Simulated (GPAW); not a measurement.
# Work function of 1T-NbSTe monolayer at several levels, part 2 of 2

Wanted: work functions and dipole of 1T-NbSTe monolayer, with the cost of each level.

GPAW 26.7.0; GPAW, PAW setups; layer in a repeated cell with vacuum, relaxation of atoms and in-plane cell (the session's first sound run).

So far, upper work function (eV): step 3 (the slab's potential, PBE, GPAW) 5.26; step 4 (LDA) 5.49; step 5 (GPAW, PAW setups) 5.58; step 6 (RPBE) 5.17.

## Step 7: Self-consistent run: xc = "revPBE"

Level of this step: GPAW, PAW setups; slab in vacuum (GPAW).

The same geometry under revPBE, to see how far the functional moves the levels against the vacuum.

Contents of run.py:

```python
import json
import numpy as np
from ase import Atoms
from gpaw import GPAW, PW

slab = Atoms(
    ['Te', 'Nb', 'S'],
    positions=[
        [1.76169, 1.01712, 7.00000],
        [0.00000, -0.00000, 8.95674],
        [0.00000, 2.03423, 10.36496]],
    cell=[[3.52339, 0.0, 0.0], [-1.76169, 3.05135, 0.0], [0.0, 0.0, 17.365]],
    pbc=[True, True, False])

slab.calc = GPAW(mode=PW(400), xc='revPBE', kpts={'size': (9, 9, 1), 'gamma': True},
                 occupations={'name': 'fermi-dirac', 'width': 0.05}, nbands='160%',
                 convergence={'density': 1e-05}, maxiter=200,
                 poissonsolver={'dipolelayer': 'xy'},
                 symmetry={'tolerance': 1e-3}, txt='slab.txt')
result = {}
energy = slab.get_potential_energy()
fermi = slab.calc.get_fermi_level()
v = slab.calc.get_electrostatic_potential().mean((0, 1)) - fermi
n = slab.calc.get_pseudo_density().mean((0, 1))
L = slab.cell[2, 2]
z = np.arange(len(v)) * L / len(v)
low, high = slab.positions[:, 2].min(), slab.positions[:, 2].max()
below, above = np.interp([low - 4.8, high + 4.8], z, v)
slopes = [np.interp(x, z, np.gradient(v, z)) for x in (low - 4.8, high + 4.8)]
eps = np.array([[slab.calc.get_eigenvalues(k, s) for k in range(len(slab.calc.get_ibz_k_points()))]
                for s in range(slab.calc.get_number_of_spins())]) - fermi
top, bottom = eps[eps < 0].max(), eps[eps > 0].min()
dipole = slab.get_dipole_moment()[2]
print(f'energy {energy:.4f} eV, Fermi level {fermi:.4f} eV, dipole {dipole:.5f} e A')
print(f'potential 4.8 A off the faces, from the Fermi level: lower {below:.4f} eV, upper {above:.4f} eV')
print(f'slope of the potential there: lower {slopes[0]:.5f}, upper {slopes[1]:.5f} eV/A')
print(f'nearest levels on the mesh: {top:.4f} and {bottom:.4f} eV')
print('magnetic moment', round(slab.get_magnetic_moment(), 3))
result.update(energy=energy, fermi=fermi, dipole=dipole, below=below, above=above, slopes=slopes, edges=[top, bottom],
              z=z.tolist(), v=v.tolist(), n=n.tolist(), positions=slab.positions.tolist(),
              forces=slab.get_forces(apply_constraint=False).tolist(), moments=slab.get_magnetic_moments().tolist())
json.dump(result, open('result.json', 'w'))
```

Launch:

```sh
$ OMP_NUM_THREADS=1 OPENBLAS_NUM_THREADS=1 python run.py
```

Output:

```text
energy -18.7850 eV, Fermi level -0.1129 eV, dipole -0.05392 e A
potential 4.8 A off the faces, from the Fermi level: lower 4.2678 eV, upper 5.1709 eV
slope of the potential there: lower -0.00027, upper -0.00002 eV/A
nearest levels on the mesh: -0.0069 and 0.1364 eV
magnetic moment 0.0
```

It took 21 s on 1 thread of Arm Neoverse V1, shared host; peak memory 0.18 GiB.

Numbers from this step:

```yaml
dipole_along_the_normal: -0.05392 e·Å
levels_nearest_the_fermi_level_on_the_mesh: -0.006917, 0.1364 eV from the Fermi level
upper_work_function: 5.171 eV
lower_work_function: 4.268 eV
```

Electrostatic potential energy of an electron (without an applied field's), less the Fermi level, planar mean against z:

| z (Å) | electrostatic potential energy of an electron (without an applied field's), less the Fermi level, planar mean (eV) |
| --- | --- |
| 0.0 | 4.72 |
| 0.5 | 4.27 |
| 1.0 | 4.27 |
| 1.5 | 4.27 |
| 2.0 | 4.27 |
| 2.5 | 4.27 |
| 3.0 | 4.27 |
| 3.5 | 4.26 |
| 4.0 | 4.25 |
| 4.5 | 4.21 |
| 5.0 | 4.03 |
| 5.5 | 3.29 |
| 6.0 | 0.350 |
| 6.5 | -9.60 |
| 7.0 | -21.0 |
| 7.5 | -10.3 |
| 8.0 | -3.69 |
| 8.5 | -10.6 |
| 9.0 | -18.3 |
| 9.5 | -9.51 |
| 10.0 | -9.59 |
| 10.5 | -13.3 |
| 11.0 | -0.327 |
| 11.5 | 4.04 |
| 12.0 | 4.95 |
| 12.5 | 5.13 |
| 13.0 | 5.16 |
| 13.5 | 5.17 |
| 14.0 | 5.17 |
| 14.5 | 5.17 |
| 15.0 | 5.17 |
| 15.5 | 5.17 |
| 16.0 | 5.17 |
| 16.5 | 5.17 |
| 17.0 | 5.13 |

The upper face's work function is 5.171 eV, against 5.259 eV in the first plane-wave PBE run at this geometry.

## Step 8: OptPBE vdW: xc = "optPBE-vdW"

The same geometry under optPBE-vdW, to see how far the functional moves the levels against the vacuum (the van der Waals functionals take revPBE setups).

Edit run.py of step 7 so:

```diff
@@ -14,3 +14,3 @@
 
-slab.calc = GPAW(mode=PW(400), xc='revPBE', kpts={'size': (9, 9, 1), 'gamma': True},
+slab.calc = GPAW(mode=PW(400), xc='optPBE-vdW', kpts={'size': (9, 9, 1), 'gamma': True},
                  occupations={'name': 'fermi-dirac', 'width': 0.05}, nbands='160%',
```

Output:

```text
energy -53.6113 eV, Fermi level -0.3361 eV, dipole -0.05306 e A
potential 4.8 A off the faces, from the Fermi level: lower 4.5762 eV, upper 5.4649 eV
slope of the potential there: lower -0.00038, upper -0.00000 eV/A
nearest levels on the mesh: -0.0188 and 0.1310 eV
magnetic moment 0.0
```

Run time: 31 s. Hardware: 1 thread; peak memory 0.32 GiB.

Numbers from this step:

* dipole along the normal: -0.05306 e·Å
* levels nearest the Fermi level on the mesh: -0.01878, 0.1310 eV from the Fermi level
* upper work function: 5.465 eV
* lower work function: 4.576 eV

The upper face's work function is 5.465 eV, against 5.259 eV in the first plane-wave PBE run at this geometry.

## Step 9: Real-space grid: mode = "fd"

A real-space grid is a second complete basis, so it checks the plane-wave result.

Edit run.py of step 8 so:

```diff
@@ -3,3 +3,3 @@
 from ase import Atoms
-from gpaw import GPAW, PW
+from gpaw import GPAW
 
@@ -14,3 +14,3 @@
 
-slab.calc = GPAW(mode=PW(400), xc='optPBE-vdW', kpts={'size': (9, 9, 1), 'gamma': True},
+slab.calc = GPAW(mode='fd', h=0.18, xc='PBE', kpts={'size': (9, 9, 1), 'gamma': True},
                  occupations={'name': 'fermi-dirac', 'width': 0.05}, nbands='160%',
```

Output:

```text
energy -19.7221 eV, Fermi level -4.8178 eV, dipole -0.05239 e A
potential 4.8 A off the faces, from the Fermi level: lower 4.3769 eV, upper 5.2587 eV
slope of the potential there: lower -0.00026, upper 0.00004 eV/A
nearest levels on the mesh: -0.0035 and 0.1326 eV
magnetic moment 0.0
```

Wall time 48 s (1 thread); peak memory 0.33 GiB.

Numbers from this step:

| Property | Result |
| --- | --- |
| dipole along the normal | -0.05239 e·Å |
| levels nearest the Fermi level on the mesh | -0.003539, 0.1326 eV from the Fermi level |
| upper work function | 5.259 eV |
| lower work function | 4.377 eV |

The electrostatic potential energy of an electron (without an applied field's), less the Fermi level, planar mean by z:

z (Å), electrostatic potential energy of an electron (without an applied field's), less the Fermi level, planar mean (eV) and a bar from the least value:
```
      0.0        4.8 #############################
      0.5        4.4 #############################
      1.0        4.4 #############################
      1.5        4.4 #############################
      2.0        4.4 #############################
      2.5        4.4 #############################
      3.0        4.4 #############################
      3.5        4.4 #############################
      4.0        4.4 #############################
      4.5        4.3 #############################
      5.0        4.1 #############################
      5.5        3.4 ############################
      6.0        0.4 ########################
      6.5       -9.5 #############
      7.0      -21.0 
      7.5      -10.2 ############
      8.0       -3.6 ####################
      8.5      -10.5 ############
      9.0      -18.2 ###
      9.5       -9.4 #############
     10.0       -9.5 #############
     10.5      -13.2 #########
     11.0       -0.2 ########################
     11.5        4.1 #############################
     12.0        5.0 ##############################
     12.5        5.2 ##############################
     13.0        5.2 ##############################
     13.5        5.3 ##############################
     14.0        5.3 ##############################
     14.5        5.3 ##############################
     15.0        5.3 ##############################
     15.5        5.3 ##############################
     16.0        5.3 ##############################
     16.5        5.3 ##############################
     17.0        5.3 ##############################
```

The upper face's work function is 5.259 eV, against 5.259 eV in the first plane-wave PBE run at this geometry.

## Step 10: Atomic orbitals: mode = "lcao"

Atom-centred orbitals end a few angstrom from the surface, which tests how much the density's tail matters.

Edit run.py of step 9 so:

```diff
@@ -14,4 +14,4 @@
 
-slab.calc = GPAW(mode='fd', h=0.18, xc='PBE', kpts={'size': (9, 9, 1), 'gamma': True},
-                 occupations={'name': 'fermi-dirac', 'width': 0.05}, nbands='160%',
+slab.calc = GPAW(mode='lcao', basis='dzp', h=0.18, xc='PBE', kpts={'size': (9, 9, 1), 'gamma': True},
+                 occupations={'name': 'fermi-dirac', 'width': 0.05}, nbands='120%',
                  convergence={'density': 1e-05}, maxiter=200,
```

Output:

```text
energy -18.7539 eV, Fermi level -4.8139 eV, dipole -0.05803 e A
potential 4.8 A off the faces, from the Fermi level: lower 4.3256 eV, upper 5.3023 eV
slope of the potential there: lower 0.00000, upper 0.00001 eV/A
nearest levels on the mesh: -0.0257 and 0.1295 eV
magnetic moment 0.0
```

Run time: 62 s. Hardware: 1 thread; peak memory 0.25 GiB.

This step gave:

```yaml
dipole_along_the_normal: -0.05803 e·Å
levels_nearest_the_fermi_level_on_the_mesh: -0.02567, 0.1295 eV from the Fermi level
upper_work_function: 5.302 eV
lower_work_function: 4.326 eV
```

The upper face's work function is 5.302 eV, against 5.259 eV in the first plane-wave PBE run at this geometry.

## Step 11: The ladder

Times are for 1 thread of Arm Neoverse V1, shared host. The series side by side:

| no. | run | upper work function (eV) | lower work function (eV) | time | memory (GiB) |
| --- | --- | --- | --- | --- | --- |
| 1 | pw | 5.259 | 4.374 | 21 s | 0.18 |
| 2 | LDA | 5.486 | 4.664 | 20 s | 0.18 |
| 3 | vdW DF2 | 5.579 | 4.681 | 31 s | 0.32 |
| 4 | RPBE | 5.174 | 4.262 | 21 s | 0.18 |
| 5 | revPBE | 5.171 | 4.268 | 21 s | 0.18 |
| 6 | optPBE vdW | 5.465 | 4.576 | 31 s | 0.32 |
| 7 | fd | 5.259 | 4.377 | 48 s | 0.33 |
| 8 | lcao | 5.302 | 4.326 | 62 s | 0.25 |

## Step 12: Side by side

Results and costs are gathered.

This step: comparison of work functions, dipole and cost (GPAW 26.7.0).

Ladder, by row:

| step | code | work function, upper (eV) | work function, lower (eV) | dipole (e Å) | wall time (s) | peak memory (GiB) | threads |
| --- | --- | --- | --- | --- | --- | --- | --- |
| pw | GPAW | 5.259 | 4.374 | -0.0528 | 20.83 | 0.18 | 1 |
| LDA | GPAW | 5.486 | 4.664 | -0.04912 | 19.99 | 0.18 | 1 |
| vdW-DF2 | GPAW | 5.579 | 4.681 | -0.0536 | 31.09 | 0.32 | 1 |
| RPBE | GPAW | 5.174 | 4.262 | -0.05445 | 21.13 | 0.18 | 1 |
| revPBE | GPAW | 5.171 | 4.268 | -0.05392 | 21.02 | 0.18 | 1 |
| optPBE-vdW | GPAW | 5.465 | 4.576 | -0.05306 | 31.38 | 0.32 | 1 |
| fd | GPAW | 5.259 | 4.377 | -0.05239 | 47.79 | 0.33 | 1 |
| lcao | GPAW | 5.302 | 4.326 | -0.05803 | 62.46 | 0.25 | 1 |

## Step 13: A changed run

One more run, with changed settings.

This step: GPAW, PAW setups; slab in vacuum (GPAW 26.7.0).

Edit run.py of step 10 so:

```diff
@@ -3,3 +3,3 @@
 from ase import Atoms
-from gpaw import GPAW
+from gpaw import GPAW, PW
 
@@ -14,5 +14,5 @@
 
-slab.calc = GPAW(mode='lcao', basis='dzp', h=0.18, xc='PBE', kpts={'size': (9, 9, 1), 'gamma': True},
-                 occupations={'name': 'fermi-dirac', 'width': 0.05}, nbands='120%',
-                 convergence={'density': 1e-05}, maxiter=200,
+slab.calc = GPAW(mode=PW(400), xc='PBE', kpts={'size': (9, 9, 1), 'gamma': True},
+                 occupations={'name': 'fermi-dirac', 'width': 0.05}, nbands='160%',
+                 convergence={'density': 1e-05}, maxiter=100,
                  poissonsolver={'dipolelayer': 'xy'},
@@ -27,4 +27,4 @@
 low, high = slab.positions[:, 2].min(), slab.positions[:, 2].max()
-below, above = np.interp([low - 4.8, high + 4.8], z, v)
-slopes = [np.interp(x, z, np.gradient(v, z)) for x in (low - 4.8, high + 4.8)]
+below, above = np.interp([low - 1.0, high + 1.0], z, v)
+slopes = [np.interp(x, z, np.gradient(v, z)) for x in (low - 1.0, high + 1.0)]
 eps = np.array([[slab.calc.get_eigenvalues(k, s) for k in range(len(slab.calc.get_ibz_k_points()))]
@@ -34,3 +34,3 @@
 print(f'energy {energy:.4f} eV, Fermi level {fermi:.4f} eV, dipole {dipole:.5f} e A')
-print(f'potential 4.8 A off the faces, from the Fermi level: lower {below:.4f} eV, upper {above:.4f} eV')
+print(f'potential 1.0 A off the faces, from the Fermi level: lower {below:.4f} eV, upper {above:.4f} eV')
 print(f'slope of the potential there: lower {slopes[0]:.5f}, upper {slopes[1]:.5f} eV/A')
```

Output:

```text
energy -19.7435 eV, Fermi level -0.1994 eV, dipole -0.05280 e A
potential 1.0 A off the faces, from the Fermi level: lower 0.4304 eV, upper 3.5088 eV
slope of the potential there: lower -10.80609, upper 5.70895 eV/A
nearest levels on the mesh: -0.0049 and 0.1333 eV
magnetic moment 0.0
```

Wall time 21 s (1 thread); peak memory 0.18 GiB.

The run finished. A setting was moved off its sound value on purpose, so it serves as a test and not as the result.

The fault put into the input: the potential probed 1 A off the face (probe = 1.0).

## Step 14: Outcome

* work function, upper and lower face: 5.259 and 4.374 eV
* dipole along the normal: -0.0528 e Å

In words: With plane waves and PBE the work function is 5.26 eV on the upper face and 4.37 eV on the lower. The two faces differ by 0.88 eV, the step that the slab's dipole makes (e p/(ε0 A) gives 0.89 eV), so the dipole layer is needed. Over the sound runs of the table the upper face's work function spans 5.171 (revPBE) to 5.579 eV (vdW-DF2). The starting lattice was a guess from atomic radii; the relaxation moved it by -5 %. The relaxation of atoms and cell ran in a fully periodic cell without the dipole layer, so the atoms of this polar layer felt a small spurious field. The cell holds an odd number of electrons, so without spin polarisation it must come out metallic and without a moment, whatever its true state. The layer's cell and atoms come from the relaxation; spin-orbit coupling and temperature are left out.

[Logs are printed without paths, hosts, clocks, repeated set-up lines and the standing remarks that a program may print on its own settings, such as how far it seeks lower states.]

[Hosts, paths, dates, database ids (printed as entryN), source tags and the programs' standing remarks are cut or masked in the printed files.]
